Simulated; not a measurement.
# Stack of 1T-SiS2 under Hf2C(OH)2 MXene, unshifted in a perpendicular field, part 3 of 4

Aim: how the stack of 1T-SiS2 under Hf2C(OH)2 MXene, unshifted screens a field along its normal, and what the field does to its bands. A positive field points along +c.

Plane-wave DFT, PBE-D3(BJ), built-in PAW.

So far. Step 8 (Single point, field 0.3 V/Å): The dipole is 0.362 e·Å, 0.239 e·Å from its value without field.

## Step 9: Response, atoms held

This step: plane-wave DFT, PBE-D3(BJ), built-in PAW; response to a field along the normal, atoms held.

The dipoles give the slope, and the difference of two potentials shows where the field is screened.

This step gave:

```yaml
equivalent_conductor_thickness_p_eps_0ae: 15.71 Å
distance_between_the_outer_atoms: 11.75 Å
```

Table of dipole of the cell by applied field:

```
applied field (V/Å)  dipole of the cell (e·Å)
             -0.050                    0.0822
              0.000                     0.123
              0.050                     0.163
              0.100                     0.204
              0.200                     0.283
              0.300                     0.362
```

Local field over the applied field, running mean. From the potentials at -0.05 and 0.05 V/Å; running mean over 2.5 Å. Table of local field over applied field by z:

```
z (Å)  local field over applied field
    5                           0.997
    6                           0.974
    7                           0.830
    8                           0.501
    9                           0.177
   10                          0.0463
   11                          0.0254
   12                         0.00175
   13                         0.00512
   14                          0.0106
   15                         0.00947
   16                         0.00794
   17                         0.00108
   18                         -0.0413
   19                         -0.0967
   20                          -0.165
   21                          -0.143
   22                          0.0731
   23                           0.438
   24                           0.737
   25                           0.899
```

The induced electron density oscillates, so the rows of the table below give means over windows of 1 Å about each position, cut where the curve ends. Its maxima inside the range that stand out by 2 % of the span (Å: e/Å³ per V/Å): 8.0: 0.00360, 10.7: 9.0e-4, 11.9: 1.6e-4, 13.8: 1.1e-4, 14.9: 9.1e-5, 18.4: 0.00101, 19.8: 0.00111, 20.7: 9.5e-4. Its minima: 10.0: -8.9e-4, 11.5: -1.3e-4, 12.8: -1.9e-4, 14.4: -6.6e-5, 15.3: -8.8e-5, 19.2: -4.0e-4, 20.1: -1.9e-4, 22.3: -0.00252.

Electrons, planar mean, per unit field. Induced electron density against z; means over each step:

```
z (Å)  induced electron density (e/Å³ per V/Å)
    5                                   1.3e-5
    6                                   1.4e-4
    7                                  0.00108
    8                                  0.00306
    9                                  0.00120
   10                                  -3.8e-4
   11                                   4.1e-4
   12                                   3.3e-5
   13                                  -1.3e-4
   14                                   4.3e-5
   15                                  -4.8e-6
   16                                   2.7e-5
   17                                   3.6e-5
   18                                   4.2e-4
   19                                   1.5e-4
   20                                   4.8e-4
   21                                  -1.6e-4
   22                                 -0.00232
   23                                 -0.00217
   24                                 -0.00119
   25                                  -4.9e-4
```

By hand: between -0.05 and 0.05 V/Å the dipole changes by 0.08114 e·Å, a slope of 0.8114 e·Å²/V. A perfect conductor of thickness t has p = ε₀AEt, so t = 180.95 × 0.8114 / 9.319 = 15.76 Å (e/ε₀ = 180.95 V·Å, A in Å²).

The induced dipole is that of a conductor 15.71 Å thick.

## Step 10: Field on, atoms free, field 0.1 V/Å

This step: plane-wave DFT, PBE-D3(BJ), built-in PAW.

Now the atoms may follow the field. A weak field makes forces of meV/Å to tens of meV/Å, so the force tolerance is set well below the usual one.

Contents of input.yaml:

```yaml
crystal:
  lattice:
    - [3.2802637502, 0.0, 0.0]
    - [-1.6401318751, 2.8407917388, 0.0]
    - [0.0, 0.0, 29.7526076594]
  atoms:
    - { symbol: S, position: [0.6666666667, 0.3333333333, 0.302494494] }
    - { symbol: Si, position: [0.0, 0.0, 0.3460287514] }
    - { symbol: S, position: [0.3333333333, 0.6666666667, 0.3909822545] }
    - { symbol: H, position: [0.3333333333, 0.6666666667, 0.4611974806] }
    - { symbol: O, position: [0.3333333333, 0.6666666667, 0.4947120881] }
    - { symbol: Hf, position: [0.6666666667, 0.3333333333, 0.537659603] }
    - { symbol: C, position: [0.0, 0.0, 0.5789291065] }
    - { symbol: Hf, position: [0.3333333333, 0.6666666667, 0.6196861736] }
    - { symbol: O, position: [0.6666666667, 0.3333333333, 0.6647213855] }
    - { symbol: H, position: [0.6666666667, 0.3333333333, 0.697505506] }
kpoints:
  mp_grid: { grid: [12, 12, 1] }
hamiltonian:
  xc: pbe
  dispersion: d3bj
scf:
  occupations: { method: fermi_dirac, width: 0.02585 }
  convergence: { dr2_threshold: 1.0e-10 }
efield:
  axis: 3
  dipole_correction: true
  ramp_position: 0.97
  ramp_width: 0.06
  amplitude: 0.1
relax:
  f_tol: 0.001
  max_steps: 60
output:
  write_potential: true
  write_density: true
  volumetric_format: npy
```

The run is started by

```console
$ dft run input.yaml --threads 4 --pin off --max-ram 6144MiB --backend cpu --events-out ev --progress --plain --runs-dir out
```

Numbers of over 12 decimals in the logs are rounded to 6 here.

The program printed:

```text
[...]
Crystal: 10 atoms, lattice volume = 277.251 Å³
Basis set: ecut = 420 eV, 5511 PW (Γ), exchange–correlation on 48×48×400 points (8 copies of the dense FFT grid, shifted against one another)
Bands: 53, of which v1, the nominal top of the filled ones, is band 43 counted from 1 (42 counted from 0)
Symmetry: 6 space group operations
[...]
k-points: 19 of 144 (time reversal used)
[...]
SCF iter   1: F=—  HF=-35316.615650 eV  |F-HF|=—  |Δ(HF+E_count)|=         —  Δρ=7.92e-2  dr2=3.01e1  ethr=3.10e-3  p=0.068 e·Å  D=4.45e-2 V/Å  ΔV_dip=-1.32 eV  dr2_dipole=1.55e-1  V_vac-E_F(+/−)=7.34/5.93 eV  ⟨swp⟩=9.0  Hψ=4780  notcnv=0  defer=6
[...]
SCF iter  24: F=-35309.149484 eV  HF=-35309.149484 eV  |F-HF|=1.75e-10  |Δ(HF+E_count)|=  3.64e-11  Δρ=8.54e-8  dr2=2.43e-11  ethr=1.00e-12  p=0.195 e·Å  D=1.27e-1 V/Å  ΔV_dip=-3.78 eV  dr2_dipole=8.38e-13  V_vac-E_F(+/−)=2.86/3.90 eV  ⟨swp⟩=6.9  Hψ=6889  notcnv=0
SCF 1 converged in 24 iterations: F = -35309.149484 eV  dr2 = 2.43e-11
[...]
relax step   1: F+E_penalty+E_count = -35309.14948394 eV  Δ(F+E_penalty+E_count) = +0.000e0 eV  max|allowed force component| = 2.344e-2 eV/Å  Δτ_max = 0.0000 Å  (24 SCF iters, accepted)
[...]
SCF iter   8: F=-35309.149508 eV  HF=-35309.149508 eV  |F-HF|=6.55e-11  |Δ(HF+E_count)|=  4.07e-10  Δρ=8.56e-8  dr2=3.64e-11  ethr=1.00e-12  p=0.195 e·Å  D=1.27e-1 V/Å  ΔV_dip=-3.78 eV  dr2_dipole=5.42e-13  V_vac-E_F(+/−)=2.86/3.91 eV  ⟨swp⟩=8.5  Hψ=6054  notcnv=0
SCF 2 converged in 8 iterations: F = -35309.149508 eV  dr2 = 3.64e-11
relax step   2: F+E_penalty+E_count = -35309.14950786 eV  Δ(F+E_penalty+E_count) = -2.392e-5 eV  max|allowed force component| = 1.733e-2 eV/Å  Δτ_max = 0.0035 Å  (8 SCF iters, accepted)
SCF iter   1: F=—  HF=-35309.149794 eV  |F-HF|=—  |Δ(HF+E_count)|=         —  Δρ=5.56e-5  dr2=1.88e-5  ethr=4.02e-8  p=0.195 e·Å  D=1.27e-1 V/Å  ΔV_dip=-3.78 eV  dr2_dipole=3.17e-6  V_vac-E_F(+/−)=2.86/3.90 eV  ⟨swp⟩=5.4  Hψ=2371  notcnv=0  defer=43
[...]
SCF iter   8: F=-35309.149512 eV  HF=-35309.149512 eV  |F-HF|=1.24e-10  |Δ(HF+E_count)|=  2.91e-11  Δρ=4.54e-8  dr2=1.72e-11  ethr=1.00e-12  p=0.195 e·Å  D=1.27e-1 V/Å  ΔV_dip=-3.78 eV  dr2_dipole=4.42e-13  V_vac-E_F(+/−)=2.86/3.91 eV  ⟨swp⟩=7.3  Hψ=5399  notcnv=0
SCF 3 converged in 8 iterations: F = -35309.149512 eV  dr2 = 1.72e-11
relax step   3: F+E_penalty+E_count = -35309.14951156 eV  Δ(F+E_penalty+E_count) = -3.706e-6 eV  max|allowed force component| = 7.717e-3 eV/Å  Δτ_max = 0.0008 Å  (8 SCF iters, accepted)
[...]
relax step   4: F+E_penalty+E_count = -35309.14951287 eV  Δ(F+E_penalty+E_count) = -1.309e-6 eV  max|allowed force component| = 1.448e-3 eV/Å  Δτ_max = 0.0003 Å  (7 SCF iters, accepted)
SCF iter   1: F=—  HF=-35309.149561 eV  |F-HF|=—  |Δ(HF+E_count)|=         —  Δρ=6.32e-6  dr2=1.25e-6  ethr=5.50e-9  p=0.195 e·Å  D=1.27e-1 V/Å  ΔV_dip=-3.78 eV  dr2_dipole=3.32e-7  V_vac-E_F(+/−)=2.86/3.90 eV  ⟨swp⟩=3.5  Hψ=2299  notcnv=0  defer=44
[...]
SCF iter   5: F=-35309.149513 eV  HF=-35309.149513 eV  |F-HF|=6.55e-11  |Δ(HF+E_count)|=  8.73e-11  Δρ=6.46e-8  dr2=1.02e-11  ethr=1.00e-12  p=0.195 e·Å  D=1.27e-1 V/Å  ΔV_dip=-3.78 eV  dr2_dipole=1.46e-14  V_vac-E_F(+/−)=2.86/3.90 eV  ⟨swp⟩=7.4  Hψ=5702  notcnv=0
SCF 5 converged in 5 iterations: F = -35309.149513 eV  dr2 = 1.02e-11
relax step   5: F+E_penalty+E_count = -35309.14951294 eV  Δ(F+E_penalty+E_count) = -6.177e-8 eV  max|allowed force component| = 2.948e-4 eV/Å  Δτ_max = 0.0001 Å  (5 SCF iters, accepted)
[...]
the search or the solves at the SCF's close seem to have found levels that the self-consistency loop had missed (the run counts 1). By its estimate they hold under 1e-12 electrons; where the run keeps them, the occupations were computed again with them
[...]
SCF converged after 5 iterations
Free energy (F): -35309.149513 eV
[...]
Internal energy: -35309.142967 eV  (E = F + TS)
E sigma→0 (E₀):  -35309.146240 eV
Entropy (-TS):   -0.006546 eV (-0.655 meV/atom)
Fermi energy:    4.037287 eV
Dipole field:    D = 0.127041 V/Å  (p = 0.194651 e·Å, saw-weighted, corrected)
Work function:   not extracted (applied field tilts the vacuum); planar V_es + V_field profile in the machine report
[...]
--- Forces (eV/Å), atoms counted from 1 ---
  atom   1  S      0.00000000    -0.00000000     0.00008138
  atom   2  Si     0.00000000    -0.00000000    -0.00014967
  atom   3  S      0.00000000     0.00000000     0.00005222
  atom   4  H      0.00000000     0.00000000    -0.00026812
  atom   5  O      0.00000000     0.00000000     0.00029464
  atom   6  Hf     0.00000000    -0.00000000     0.00014343
  atom   7  C      0.00000000    -0.00000000     0.00002070
  atom   8  Hf     0.00000000     0.00000000    -0.00008698
  atom   9  O      0.00000000    -0.00000000    -0.00007669
  atom  10  H      0.00000000    -0.00000000    -0.00001219
  max |Σ_I F_I| component: 1.29e-6 eV/Å
--- Band table (eV; the first three rows and the last of 19) ---
  k-point 0: bands = [... 39 lower, 1.6667, 1.7710, 1.7710, 3.8181, 4.3908, 4.3908, 4.4844, 5.6773, ... 6 higher]
  k-point 1: bands = [... 39 lower, 1.1538, 1.5307, 2.0621, 3.9287, 4.0778, 4.5725, 4.6378, 6.0094, ... 6 higher]
  k-point 2: bands = [... 39 lower, 0.9249, 0.9380, 2.0986, 3.4466, 4.2265, 5.0233, 5.0678, 5.8363, ... 6 higher]
  k-point 18: bands = [... 39 lower, 0.3450, 0.6741, 1.0340, 4.9887, 5.1813, 5.2636, 5.4363, 7.2442, ... 6 higher]
--- Relaxed structure (5 steps of the walk, 5 accepted, 0 SCFs on fresh bases) ---
  F+E_penalty+E_count = -35309.14951294 eV   max|allowed force component| = 2.948e-4 eV/Å
  atoms:
    - { symbol: S, position: [0.666667, 0.333333, 0.302609] }
    - { symbol: Si, position: [0, 0, 0.346151] }
    - { symbol: S, position: [0.333333, 0.666667, 0.391095] }
    - { symbol: H, position: [0.333333, 0.666667, 0.461155] }
    - { symbol: O, position: [0.333333, 0.666667, 0.494695] }
    - { symbol: Hf, position: [0.666667, 0.333333, 0.537598] }
    - { symbol: C, position: [0, 0, 0.578884] }
    - { symbol: Hf, position: [0.333333, 0.666667, 0.619630] }
    - { symbol: O, position: [0.666667, 0.333333, 0.664663] }
    - { symbol: H, position: [0.666667, 0.333333, 0.697437] }
```

Elapsed: 41 s, on 4 threads of Arm Neoverse V2, shared host; peak memory 0.75 GiB.

Hardly anything moved in the relaxation; the energy changed by under 0.2 meV an atom.

This step gave:

```
energy at zero smearing : -35309.1462 eV
dipole along the normal : 0.1947 e·Å
```

The relaxation took 5 steps and lowered the energy by 2.9e-5 eV; the largest force on the free atoms ends at 3.0e-4 eV/Å.

The dipole is 0.195 e·Å, 0.0717 e·Å from its value without field.

## Step 11: Field on, atoms free, field -0.1 V/Å

The opposite sign, again from the field-free geometry; the difference of the two cancels what relaxes without a field.

Changes to input.yaml since step 10:

```diff
@@ -29,3 +29,3 @@
   ramp_width: 0.06
-  amplitude: 0.1
+  amplitude: -0.1
 relax:
```

The program printed:

```text
[...]
Crystal: 10 atoms, lattice volume = 277.251 Å³
Basis set: ecut = 420 eV, 5511 PW (Γ), exchange–correlation on 48×48×400 points (8 copies of the dense FFT grid, shifted against one another)
Bands: 53, of which v1, the nominal top of the filled ones, is band 43 counted from 1 (42 counted from 0)
Symmetry: 6 space group operations
[...]
- { symbol: S, position: [0.333333, 0.666667, 0.391109] }
    - { symbol: H, position: [0.333333, 0.666667, 0.461154] }
    - { symbol: O, position: [0.333333, 0.666667, 0.494698] }
    - { symbol: Hf, position: [0.666667, 0.333333, 0.537596] }
    - { symbol: C, position: [0, 0, 0.578879] }
    - { symbol: Hf, position: [0.333333, 0.666667, 0.619665] }
    - { symbol: O, position: [0.666667, 0.333333, 0.664641] }
    - { symbol: H, position: [0.666667, 0.333333, 0.697436] }
[key lines of the parts left out:]
SCF converged after 5 iterations
Free energy (F): -35309.126338 eV
Fermi energy:    3.955000 eV
Dipole field:    D = 0.023349 V/Å  (p = 0.035775 e·Å, saw-weighted, corrected)
```

Run time: 41 s. Hardware: 4 threads; peak memory 0.74 GiB; 2.6 min of CPU time.

No atom moved by 0.005 Å in the relaxation.

This step gave:

- energy at zero smearing: -35309.1228 eV
- dipole along the normal: 0.03577 e·Å

The relaxation took 5 steps and lowered the energy by 5.8e-5 eV; the largest force on the free atoms ends at 2.4e-4 eV/Å.

The dipole is 0.0358 e·Å, -0.0871 e·Å from its value without field.

## Step 12: Response, atoms relaxed

This step: plane-wave DFT, PBE-D3(BJ), built-in PAW; response to a field along the normal, atoms relaxed.

The same analysis on the two relaxed runs holds the ionic part too; their mesh is coarser, so small differences from the held value can come from that.

Numbers from this step:

- equivalent conductor thickness p/(ε₀AE): 15.43 Å

Table of dipole of the cell by applied field:

```
applied field (V/Å)  dipole of the cell (e·Å)
            -0.1000                    0.0358
             0.1000                     0.195
```

Local field over the applied field, running mean. From the potentials at -0.1 and 0.1 V/Å; running mean over 2.5 Å. The local field over applied field by z:

```
z (Å)  local field over applied field
    5                           0.998
    6                           0.974
    7                           0.825
    8                           0.518
    9                           0.177
   10                         0.00321
   11                         -0.0161
   12                          0.0345
   13                          8.1e-4
   14                         0.00182
   15                         -2.4e-4
   16                         -0.0157
   17                        -0.00973
   18                          0.0410
   19                         -7.8e-5
   20                         -0.0995
   21                         -0.0811
   22                           0.137
   23                           0.479
   24                           0.758
   25                           0.909
```

Electrons, planar mean, per unit field. Table of induced electron density by z:

```
z (Å)  induced electron density (e/Å³ per V/Å)
  4.5                                   2.8e-6
  5.0                                   1.0e-5
  5.5                                   3.4e-5
  6.0                                   1.1e-4
  6.5                                   3.5e-4
  7.0                                   9.6e-4
  7.5                                  0.00234
  8.0                                  0.00393
  8.5                                  0.00261
  9.0                                   8.2e-4
  9.5                                 -0.00115
 10.0                                 -0.00112
 10.5                                   9.2e-4
 11.0                                  0.00218
 11.5                                   3.8e-4
 12.0                                  -1.1e-4
 12.5                                  -8.5e-4
 13.0                                  -3.5e-4
 13.5                                  -5.0e-5
 14.0                                   2.8e-4
 14.5                                   3.8e-4
 15.0                                  -6.3e-4
 15.5                                 -0.00162
 16.0                                  -3.3e-5
 16.5                                  0.00133
 17.0                                   6.6e-4
 17.5                                  0.00391
 18.0                                   0.0240
 18.5                                 -0.00691
 19.0                                  -0.0192
 19.5                                 -0.00533
 20.0                                  0.00333
 20.5                                  0.00221
 21.0                                  -1.6e-4
 21.5                                 -0.00166
 22.0                                 -0.00221
 22.5                                 -0.00229
 23.0                                 -0.00207
 23.5                                 -0.00162
 24.0                                 -0.00111
 24.5                                  -7.0e-4
 25.0                                  -4.3e-4
 25.5                                  -2.5e-4
```

The induced dipole is that of a conductor 15.43 Å thick.

## Step 13: The same run with other settings

This step: plane-wave DFT, PBE-D3(BJ), built-in PAW.

A run with a changed input: it repeats the earlier run at 0.05 V/Å with scf.n_extra_bands to 4 and accuracy to low.

Changes to input.yaml since step 11:

```diff
@@ -17,3 +17,6 @@
 kpoints:
-  mp_grid: { grid: [12, 12, 1] }
+  mp_grid: { grid: [18, 18, 1] }
+  band_path:
+    path: [[0, 0, 0], [0.5, 0, 0], [0.33333333, 0.33333333, 0], [0, 0, 0]]
+    npoints: 16
 hamiltonian:
@@ -24,2 +27,3 @@
   convergence: { dr2_threshold: 1.0e-10 }
+  n_extra_bands: 4
 efield:
@@ -29,6 +33,3 @@
   ramp_width: 0.06
-  amplitude: -0.1
-relax:
-  f_tol: 0.001
-  max_steps: 60
+  amplitude: 0.05
 output:
@@ -37 +38,2 @@
   volumetric_format: npy
+accuracy: low
```

The program printed:

```text
[...]
Crystal: 10 atoms, lattice volume = 277.251 Å³
Basis set: ecut = 420 eV, 5511 PW (Γ)
Bands: 47, of which v1, the nominal top of the filled ones, is band 43 counted from 1 (42 counted from 0)
Symmetry: 6 space group operations
[...]
k-points: 37 of 324 (time reversal used)
[...]
SCF iter   1: F=—  HF=-35316.600147 eV  |F-HF|=—  |Δ(HF+E_count)|=         —  Δρ=7.93e-2  dr2=3.01e1  ethr=3.10e-3  p=0.034 e·Å  D=2.23e-2 V/Å  ΔV_dip=-0.66 eV  dr2_dipole=1.40e-1  V_vac-E_F(+/−)=6.95/6.24 eV  ⟨swp⟩=9.4  Hψ=8766  notcnv=0
[...]
SCF iter  29: F=-35309.148324 eV  HF=-35309.148324 eV  |F-HF|=1.02e-10  |Δ(HF+E_count)|=  3.64e-11  Δρ=5.21e-8  dr2=7.99e-11  ethr=1.00e-12  p=0.163 e·Å  D=1.07e-1 V/Å  ΔV_dip=-3.17 eV  dr2_dipole=4.21e-11  V_vac-E_F(+/−)=2.53/4.33 eV  ⟨swp⟩=12.3  Hψ=9451  notcnv=0
SCF 1 converged in 29 iterations: F = -35309.148324 eV  dr2 = 7.99e-11
[...]
SCF converged after 29 iterations
Free energy (F): -35309.148324 eV
[...]
Internal energy: -35309.142664 eV  (E = F + TS)
E sigma→0 (E₀):  -35309.145494 eV
Entropy (-TS):   -0.005660 eV (-0.566 meV/atom)
Fermi energy:    3.952310 eV
Dipole field:    D = 0.106622 V/Å  (p = 0.163365 e·Å, saw-weighted, corrected)
Work function:   not extracted (applied field tilts the vacuum); planar V_es + V_field profile in the machine report
[...]
--- Band table (eV; the first three rows and the last of 37) ---
  k-point 0: bands = [... 39 lower, 1.6698, 1.7699, 1.7699, 3.7740, 4.5219, 4.5219, 4.6059, 5.7253]
  k-point 1: bands = [... 39 lower, 1.3556, 1.7282, 1.9844, 3.8275, 4.3675, 4.6038, 4.6739, 5.8750]
  k-point 2: bands = [... 39 lower, 1.1718, 1.2564, 2.1070, 3.9662, 4.0155, 4.8377, 4.8641, 6.1114]
  k-point 36: bands = [... 39 lower, 0.4828, 0.6872, 1.0386, 5.0969, 5.2018, 5.3864, 5.5620, 7.3369]
```

Run time: 45 s. Hardware: 4 threads; peak memory 0.93 GiB; 2.9 min of CPU time.

```
                     quantity  this run  earlier run  difference
dipole along the normal (e·Å)    0.1634       0.1634     -6.8e-6
```

The dipole moves by under 0.5 % or 5e-5 e·Å. The run took 29 SCF cycles against 28.

The change did no harm here.

(Part 3 of 4 ends here.)

[Logs are printed without paths, hosts, clocks, repeated set-up lines and the standing remarks that a program may print on its own settings, such as how far it seeks lower states.]

[Hosts, paths, dates, database ids (printed as entryN), source tags and the programs' standing remarks are cut or masked in the printed files.]

[Maps of the electrostatic potential energy from the program leave out the sawtooth potential of an applied field or a dipole correction, so their vacuum need not be flat; planar profiles and work functions include it.]
